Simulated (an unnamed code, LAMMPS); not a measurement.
# Amorphous Si0.7Ge0.3 (120 atoms) in motion, part 2 of 2

Wanted: a short trajectory of amorphous Si0.7Ge0.3 (120 atoms) with its pair distributions.

unnamed code; Kohn-Sham DFT, PBE, PAW (set soft_2), plane waves.

The cell: 84 Si and 36 Ge. The quench rate of 30 K/ps is many orders above laboratory rates. The starting topology of bonds comes from the classical model. Only the Γ point is sampled, in a cell whose shortest periodic width is 14 Å.

So far. Step 4 (Dynamics at 300 K): Over the second half of 260 fs the temperature averages 316 K, falling from about 343 to 306 K (means over the first and last quarter of that half). From first frame to last Si has the largest mean square displacement, 0.11 Å² at the end; the farthest move is 1.19 Å. The count of bonds goes from 244 in the first frame to 242 in the last, by one set of cutoffs: 7 pairs passed out of them and 5 came within. The run spans 0.26 ps, too short for its means to be equilibrium values.

## Step 6: Single point at the last frame

The last frame is solved once more, with the analyses that the dynamics left out.

The input, input.yaml:

```yaml
crystal:
  lattice:
    - [13.7704, 0.0, 0.0]
    - [0.0, 13.7704, 0.0]
    - [0.0, 0.0, 13.7704]
  atoms:
    - { symbol: Si, position: [0.05056, 0.9898, 0.88136] }
    - { symbol: Si, position: [0.83852, 0.3606, 0.51031] }
    - { symbol: Si, position: [0.27863, 0.94144, 0.99572] }
    - { symbol: Si, position: [0.58348, 0.49298, 0.00215] }
    - { symbol: Si, position: [0.12033, 0.78129, 0.3108] }
    - { symbol: Si, position: [0.40871, 0.81268, 0.2254] }
    - { symbol: Si, position: [0.7899, 0.61491, 0.67958] }
    - { symbol: Si, position: [0.58416, 0.6414, 0.80383] }
    - { symbol: Si, position: [0.39913, 0.34679, 0.13603] }
    - { symbol: Si, position: [0.76934, 0.01214, 0.97933] }
    - { symbol: Si, position: [0.58719, 0.70347, 0.37576] }
    - { symbol: Si, position: [0.07125, 0.59058, 0.10551] }
    - { symbol: Si, position: [0.70473, 0.46698, 0.45667] }
    - { symbol: Si, position: [0.62786, 0.46979, 0.84235] }
    - { symbol: Si, position: [0.24229, 0.91992, 0.47469] }
    - { symbol: Si, position: [0.51, 0.3687, 0.76996] }
    - { symbol: Si, position: [0.41042, 0.46676, 0.0122] }
    - { symbol: Si, position: [0.90343, 0.30701, 0.36003] }
    - { symbol: Si, position: [0.18946, 0.76021, 0.47311] }
    - { symbol: Si, position: [0.74854, 0.73041, 0.7973] }
    - { symbol: Si, position: [0.2147, 0.00812, 0.31927] }
    - { symbol: Si, position: [0.42576, 0.62976, 0.75472] }
    - { symbol: Si, position: [0.72363, 0.60107, 0.36115] }
    - { symbol: Si, position: [0.82288, 0.29516, 0.98985] }
    - { symbol: Si, position: [0.8151, 0.15179, 0.88946] }
    - { symbol: Si, position: [0.85046, 0.1724, 0.12962] }
    - { symbol: Si, position: [0.47781, 0.09566, 0.30009] }
    - { symbol: Si, position: [0.24471, 0.8651, 0.21839] }
    - { symbol: Si, position: [0.86089, 0.88577, 0.03938] }
    - { symbol: Si, position: [0.39962, 0.98747, 0.52009] }
    - { symbol: Si, position: [0.42023, 0.73649, 0.61789] }
    - { symbol: Si, position: [0.87503, 0.75328, 0.92693] }
    - { symbol: Si, position: [0.28896, 0.24327, 0.05158] }
    - { symbol: Si, position: [0.7685, 0.22759, 0.59325] }
    - { symbol: Si, position: [0.28892, 0.5414, 0.80853] }
    - { symbol: Si, position: [0.24273, 0.1301, 0.63886] }
    - { symbol: Si, position: [0.66855, 0.91414, 0.87955] }
    - { symbol: Si, position: [0.87987, 0.49472, 0.75363] }
    - { symbol: Si, position: [0.4536, 0.73668, 0.07822] }
    - { symbol: Si, position: [0.82583, 0.81598, 0.19302] }
    - { symbol: Si, position: [0.18207, 0.67976, 0.0168] }
    - { symbol: Si, position: [0.95515, 0.41809, 0.61931] }
    - { symbol: Si, position: [0.12559, 0.62428, 0.25645] }
    - { symbol: Si, position: [0.70627, 0.94438, 0.23599] }
    - { symbol: Si, position: [0.01029, 0.09966, 0.15014] }
    - { symbol: Si, position: [0.68991, 0.0711, 0.11403] }
    - { symbol: Si, position: [0.77637, 0.38606, 0.8402] }
    - { symbol: Si, position: [0.81736, 0.50563, 0.12164] }
    - { symbol: Si, position: [0.33449, 0.61313, 0.06198] }
    - { symbol: Si, position: [0.98392, 0.51151, 0.87275] }
    - { symbol: Si, position: [0.50077, 0.95279, 0.84279] }
    - { symbol: Si, position: [0.52232, 0.9678, 0.40092] }
    - { symbol: Si, position: [0.19984, 0.36793, 0.5123] }
    - { symbol: Si, position: [0.09944, 0.35735, 0.67507] }
    - { symbol: Si, position: [0.65023, 0.02327, 0.49495] }
    - { symbol: Si, position: [0.5742, 0.85124, 0.29187] }
    - { symbol: Si, position: [0.4463, 0.89919, 4.0e-05] }
    - { symbol: Si, position: [0.36369, 0.39052, 0.86229] }
    - { symbol: Si, position: [0.5572, 0.15829, 0.04211] }
    - { symbol: Si, position: [0.30947, 0.40367, 0.26932] }
    - { symbol: Si, position: [0.77513, 0.03211, 0.37271] }
    - { symbol: Si, position: [0.78378, 0.1964, 0.29392] }
    - { symbol: Si, position: [0.31167, 0.1434, 0.34262] }
    - { symbol: Si, position: [0.60121, 0.18923, 0.52963] }
    - { symbol: Si, position: [0.02036, 0.96048, 0.04921] }
    - { symbol: Si, position: [0.36379, 0.50216, 0.5426] }
    - { symbol: Si, position: [0.99304, 0.54627, 0.33805] }
    - { symbol: Si, position: [0.99365, 0.35751, 0.95237] }
    - { symbol: Si, position: [0.20994, 0.2777, 0.30268] }
    - { symbol: Si, position: [0.479, 0.12514, 0.85227] }
    - { symbol: Si, position: [0.48726, 0.5013, 0.6647] }
    - { symbol: Si, position: [0.69883, 0.38736, 0.06294] }
    - { symbol: Si, position: [0.60948, 0.75704, 0.92985] }
    - { symbol: Si, position: [0.89812, 0.85885, 0.67292] }
    - { symbol: Si, position: [0.3092, 0.12432, 0.81427] }
    - { symbol: Si, position: [0.22171, 0.98005, 0.84972] }
    - { symbol: Si, position: [0.9505, 0.81675, 0.31189] }
    - { symbol: Si, position: [0.16183, 0.84459, 0.069] }
    [... 36 atom lines left out ...]
    - { symbol: Ge, position: [0.57304, 0.38818, 0.37455] }
    - { symbol: Ge, position: [0.90947, 0.70724, 0.58477] }
    - { symbol: Ge, position: [0.44141, 0.89976, 0.67147] }
    - { symbol: Ge, position: [0.58401, 0.72382, 0.54874] }
    - { symbol: Ge, position: [0.09695, 0.19976, 0.5704] }
    - { symbol: Ge, position: [0.45741, 0.03561, 0.12535] }
kpoints:
  mp_grid: { grid: [1, 1, 1] }
hamiltonian:
  xc: pbe
scf:
  occupations: { method: fermi_dirac, width: 0.025 }
output:
  forces: true
  stress: true
  populations: intrinsic
  dos:
    method: { smearing: { sigma: 0.15 } }
    de: 0.1
    projected: { site_lists: { Ge: [Ge], Si: [Si] } }
  eigenvalues: true
  write_density: true
  write_potential: true
  volumetric_format: npy
  elf: true
```

On the command line:

```
dft run input.yaml --threads 4 --pin off --max-ram 15872MiB --backend cpu --events-out ev --progress --plain --runs-dir out
```

The job ended after 59 s (4 threads of Arm Neoverse V2, shared host; peak memory 3.8 GiB; 3.8 min of CPU time).

The run gave:

```
free energy                             : -207994.4992 eV
free energy per atom                    : -1733.2875 eV/atom
SCF cycles                              : 10
pressure                                : -0.5206 GPa
r.m.s. force component                  : 0.4867 eV/Å
longest force                           : 2.016 eV/Å
Fermi energy                            : 6.547 eV
levels partly filled by over 2 per cent : 2
```

Neighbours are counted within 2.88 Å (Si-Si), 3.02 Å (Si-Ge), 3.08 Å (Ge-Ge), the cutoffs taken from the dynamics.

Length of the force by element and coordination:

```tsv
element	coordination	atoms	mean length of the force (eV/Å)	spread	least	most
Ge	all	36	0.668	0.356	0.144	1.56
Ge	3	3	0.574	0.417	0.144	1.14
Ge	4	29	0.663	0.357	0.164	1.56
Ge	5	4	0.775	0.255	0.493	1.13
Si	all	84	0.788	0.385	0.152	2.02
Si	4	81	0.793	0.385	0.152	2.02
Si	5	3	0.650	0.360	0.323	1.15
```

Intrinsic-atomic-orbital charges by element and coordination:

```tsv
element	coordination	atoms	mean charge (e)	spread	least	most
Ge	all	36	-0.0497	0.032	-0.146	0.0255
Ge	3	3	-0.0578	0.0334	-0.0977	-0.0159
Ge	4	29	-0.0513	0.0317	-0.146	0.0255
Ge	5	4	-0.0324	0.027	-0.0745	-2.0e-4
Si	all	84	0.0213	0.0292	-0.0988	0.0838
Si	4	81	0.0205	0.0292	-0.0988	0.0838
Si	5	3	0.0427	0.0203	0.0168	0.0663
```

Density of states as counts of states in windows of 0.5 eV (from the Fermi level), total and the larger projections:

```tsv
from (eV)	to (eV)	total	Si p	Ge p	Si s	Ge s
-10	-9.5	13.0	2.9	1.2	5.5	3.5
-9.5	-9	22.0	5.2	2.0	9.3	5.4
-9	-8.5	22.0	5.5	2.1	9.9	4.4
-8.5	-8	14.2	4.0	1.5	6.1	2.6
-8	-7.5	14.6	4.4	1.6	5.7	2.8
-7.5	-7	15.1	4.8	1.8	5.6	2.8
-7	-6.5	13.2	4.6	1.4	4.8	2.2
-6.5	-6	14.3	5.3	1.9	5.0	2.1
-6	-5.5	18.1	7.3	2.6	5.9	2.1
-5.5	-5	18.7	8.4	3.0	5.3	1.9
-5	-4.5	12.3	6.5	2.2	2.8	0.8
-4.5	-4	20.0	11.8	4.6	2.6	0.8
-4	-3.5	26.6	17.5	6.3	1.9	0.7
-3.5	-3	32.2	20.9	8.2	2.0	0.8
-3	-2.5	31.3	20.4	8.2	1.7	0.7
-2.5	-2	35.9	22.9	10.1	1.8	0.7
-2	-1.5	35.7	22.2	10.5	1.7	0.7
-1.5	-1	31.6	19.4	9.6	1.4	0.7
-1	-0.5	23.2	13.7	7.1	1.3	0.6
-0.5	0	12.5	7.1	3.6	0.8	0.5
0	0.5	10.6	4.9	3.0	1.5	0.7
0.5	1	18.6	8.6	3.9	3.1	1.7
1	1.5	24.6	11.6	4.7	3.9	2.1
1.5	2	31.2	14.6	6.4	4.7	2.2
2	2.5	35.8	16.7	7.3	5.2	2.0
2.5	3	39.0	18.2	8.2	4.9	1.7
```

Between -25 and -10 eV lie 413 more states.

The levels nearest the highest filled one (over half full), pooled over k-points and spins:

```tsv
level less the highest filled one (eV)	occupation
-0.449	2
-0.408	2
-0.330	2
-0.289	2
-0.117	2.00
0	1.82
0.115	0.184
0.267	0
0.304	0
0.388	0
0.499	0
0.549	0
```

Valence density in the bc plane at fractional x = 0.413, with atoms of Si and Ge within 0.2 Å of it. It is the smooth field of the valence electrons, not physical close to the nuclei.

Values in e/Å³, 13 rows by 16 columns, each cell a mean:
```
 0  0  0  0  0  0  0  0  0  0  0  0  0  0  0  0
 0  0  0  0  0  0  0  0  0  0  0  0  0  0  0  0
 0  0  0  0  0  0  0  0  0  0  0  0  0  0  0  0
 0  0  0  0  0  0  0  0  0  0  0  0  0  0  1  0
 0  0  0  0  0  0  0  0  0  0  0  0  0  1  4  1
 0  0  1  1  0  0  0  0  0  0  0  0  0  0  0  0
 0  0  4  1  0  0  1  0  0  0  0  0  0  0  0  0
 0  0  0  0  0  4  9  0  0  0  0  0  0  0  0  0
 0  0  0  0  0  0  0  0  0  0 10  6  0  0  0  0
 0  0  0  0  0  0  0  0  0  0  1  1  0  0  0  0
 0  0  0  0  0  0  0  0  0  0  0  0  0  0  0  0
 1  1  0  0  0  0  0  0  0  0  0  0  0  0  0  0
 0  0  0  0  0  0  0  0  0  0  0  0  0  0  0  0
```
Columns run along b (13.8 Å), rows up along c (13.8 Å). Atoms in or near the plane, at fractional coordinates: Si at (0.81, 0.23), Si at (0.35, 0.14), Si at (0.47, 0.01), Si at (0.63, 0.75), Si at (0.99, 0.52), Si at (0.74, 0.62), Ge at (0.67, 0.33), Ge at (0.38, 0.42).

ELF in the bc plane at fractional x = 0.413, with atoms of Si and Ge within 0.2 Å of it. It is the smooth field of the valence electrons, not physical close to the nuclei.

Values, 13 rows by 16 columns, each cell a mean:
```
0.10 0.14 0.21 0.08 0.05 0.29 0.77 0.66 0.46 0.24 0.16 0.22 0.30 0.48 0.56 0.46
0.31 0.63 0.77 0.29 0.14 0.61 0.68 0.48 0.14 0.23 0.30 0.11 0.02 0.17 0.52 0.46
0.28 0.59 0.70 0.24 0.15 0.73 0.79 0.31 0.26 0.60 0.61 0.53 0.07 0.13 0.45 0.45
0.12 0.11 0.16 0.11 0.11 0.29 0.38 0.29 0.53 0.58 0.59 0.80 0.37 0.37 0.35 0.44
0.36 0.08 0.14 0.15 0.06 0.04 0.23 0.63 0.67 0.40 0.61 0.59 0.65 0.60 0.24 0.55
0.66 0.55 0.36 0.50 0.29 0.08 0.29 0.75 0.74 0.40 0.45 0.66 0.55 0.38 0.50 0.71
0.60 0.57 0.23 0.41 0.43 0.45 0.47 0.72 0.56 0.53 0.55 0.63 0.29 0.07 0.44 0.54
0.34 0.24 0.37 0.28 0.38 0.30 0.15 0.38 0.18 0.26 0.60 0.58 0.21 0.04 0.29 0.56
0.35 0.67 0.76 0.27 0.12 0.37 0.45 0.26 0.09 0.42 0.17 0.24 0.52 0.29 0.12 0.16
0.32 0.63 0.67 0.22 0.09 0.35 0.47 0.19 0.14 0.47 0.38 0.55 0.68 0.52 0.46 0.08
0.43 0.38 0.13 0.08 0.47 0.58 0.62 0.21 0.07 0.16 0.14 0.48 0.71 0.53 0.40 0.30
0.34 0.43 0.18 0.14 0.56 0.42 0.75 0.60 0.33 0.39 0.65 0.65 0.69 0.47 0.27 0.43
0.28 0.25 0.11 0.11 0.25 0.36 0.70 0.43 0.67 0.63 0.75 0.76 0.68 0.71 0.51 0.55
```
Columns run along b (13.8 Å), rows up along c (13.8 Å). Atoms in or near the plane, at fractional coordinates: Si at (0.81, 0.23), Si at (0.35, 0.14), Si at (0.47, 0.01), Si at (0.63, 0.75), Si at (0.99, 0.52), Si at (0.74, 0.62), Ge at (0.67, 0.33), Ge at (0.38, 0.42).

Mean intrinsic-atomic-orbital charges: Ge -0.05, Si +0.02 e. Charges this small depend on the projection, at times even in sign. Within 0.4 eV of the Fermi level the largest share is Si p (53 % of the projected weight).

A closer look about Ge117, which has 5 bonded neighbours where the commonest count for Ge is 4: 8 atoms, nearest first, numbered in the order of the input, with positions taken from that point.

```tsv
atom	x	y	z	distance (Å)	bonds	intrinsic-atomic-orbital charge (e)	Fx	Fy	Fz (eV/Å)
Ge117	0.00	0.00	0.00	0.00	5	-0.07	0.17	0.52	0.19
Si31	-0.29	-2.25	-0.74	2.38	4	0.05	0.88	-0.19	0.82
Si30	-0.58	1.21	-2.08	2.48	4	0.06	-0.42	-0.82	-0.15
Si51	0.82	0.73	2.36	2.60	4	0.03	0.53	0.40	0.12
Ge108	2.49	-0.08	-0.92	2.65	4	-0.02	-0.03	-0.46	-0.01
Ge94	-2.57	-0.38	0.70	2.70	4	-0.08	-0.66	-0.54	-0.33
Ge118	1.96	-2.42	-1.69	3.55	4	-0.08	-0.24	0.07	-0.11
Si15	-2.74	0.28	-2.71	3.86	4	-0.03	0.23	0.99	0.09
```

The column of bonds counts only the pairs Si-Si within 2.88 Å, Si-Ge within 3.02 Å, Ge-Ge within 3.08 Å; other neighbours, such as metal atoms beside each other in a compound, aren't counted, and periodic images can show an atom twice.

## Step 7: Summary of results

* mean temperature, second half: 316.3 K
* temperature swing, second half: 22.28 K
* mean pressure, second half: -0.3293 GPa
* free energy per atom: -1733.2875 eV/atom
* pressure: -0.5206 GPa
* r.m.s. force component: 0.4867 eV/Å
* wall time of the 3 DFT runs: 56 min

**Reading.** Over the second half of 260 fs the temperature averages 316 K, falling from about 343 to 306 K (means over the first and last quarter of that half). The count of bonds goes from 244 in the first frame to 242 in the last, by one set of cutoffs: 7 pairs passed out of them and 5 came within. The run spans 0.26 ps, too short for its means to be equilibrium values. With the cutoffs above, 81 % of Ge atoms have 4 and 96 % of Si atoms have 4 bonded neighbours. Counting bands leaves a spacing of only 0.11 eV (at Γ alone), which the smearing bridges: 2 levels are partly filled by over 2 %, so a gap, if any, is small at this level.

Caveats: The starting topology of bonds comes from the classical model; in DFT 7 of its 244 bonded pairs passed out of the cutoffs and 5 came within them. The pressure of a single frame lacks the kinetic term, about 0.20 GPa here.

[Logs are printed without paths, hosts, clocks, repeated set-up lines and the standing remarks that a program may print on its own settings, such as how far it seeks lower states.]

[Hosts, paths, dates, database ids (printed as entryN), source tags and the programs' standing remarks are cut or masked in the printed files.]
